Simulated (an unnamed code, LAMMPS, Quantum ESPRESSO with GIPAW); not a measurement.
# P6ZnO16: predicting 67Zn and 31P parameters site by site

The model is a phosphate glass of 23 atoms, P6ZnO16, relaxed by DFT.

| atom | surroundings | further | mean bond (Å) | bridge angle (°) |
| --- | --- | --- | --- | --- |
| P1 | Q3 | next 3 P | 1.554 | 141 |
| P2 | Q2 | next 2 P | 1.565 | 137 |
| P3 | Q3 | next 3 P | 1.554 | 137 |
| P4 | Q3 | next 3 P | 1.559 | 127 |
| P5 | Q3 | next 3 P | 1.568 | 131 |
| P6 | Q2 | next 2 P | 1.560 | 134 |
| Zn7 | Zn[5] | - | 2.031 | - |

**Question.** What NMR parameters does DFT with PBEsol give for these sites (GIPAW shieldings, PAW field gradients)?

σ_iso holds no macroscopic shape term. C_Q is for 67Zn.

| atom | σ_iso (ppm) | span (ppm) | C_Q (MHz) | η_Q |
| --- | --- | --- | --- | --- |
| P1 | 344.9 | 272.1 | - | - |
| P2 | 318.1 | 361.8 | - | - |
| P3 | 333.0 | 206.6 | - | - |
| P4 | 309.3 | 233.9 | - | - |
| P5 | 329.5 | 315.7 | - | - |
| P6 | 312.6 | 322.3 | - | - |
| Zn7 | 1635 | 273 | 12.80 | 0.97 |

The mean 31P shift (read from the shieldings) falls with the number of bridging anions, by 14 ppm per bridge from Q2 to Q3, the order on which Qn assignments rest, though with so few atoms angles weigh in as well. A cell this small, quenched at 10 K/ps, samples local units but gives no reliable shares of them. The k mesh (2×2×2, shifted) is coarse and was not converged for this cell.

Simulated data, not a measurement (program: the unnamed code and Quantum ESPRESSO with GIPAW).

Measured cost of this study's runs, whether or not they are used above (PBEsol, ZnP6O16, 23 atoms, k-mesh 2×2×2), on shared hosts:

| program | run | cutoff | hardware | wall time |
| --- | --- | --- | --- | --- |
| unnamed code | SCF and fields at the nuclei | 420 eV | 4 threads of Arm Neoverse V1 | 9 s |

Each time is that of one step. Some steps read the files of earlier runs, which need not all be listed here.

[Hosts, paths, dates, database ids (printed as entryN), source tags and the programs' standing remarks are cut or masked in the printed files.]

[Where a shifted k mesh is named, it is that of the shielding runs; field gradients and relaxations by the unnamed code can have run on the unshifted mesh.]

[This study's Quantum ESPRESSO runs used a patched development version (8.0dev).]
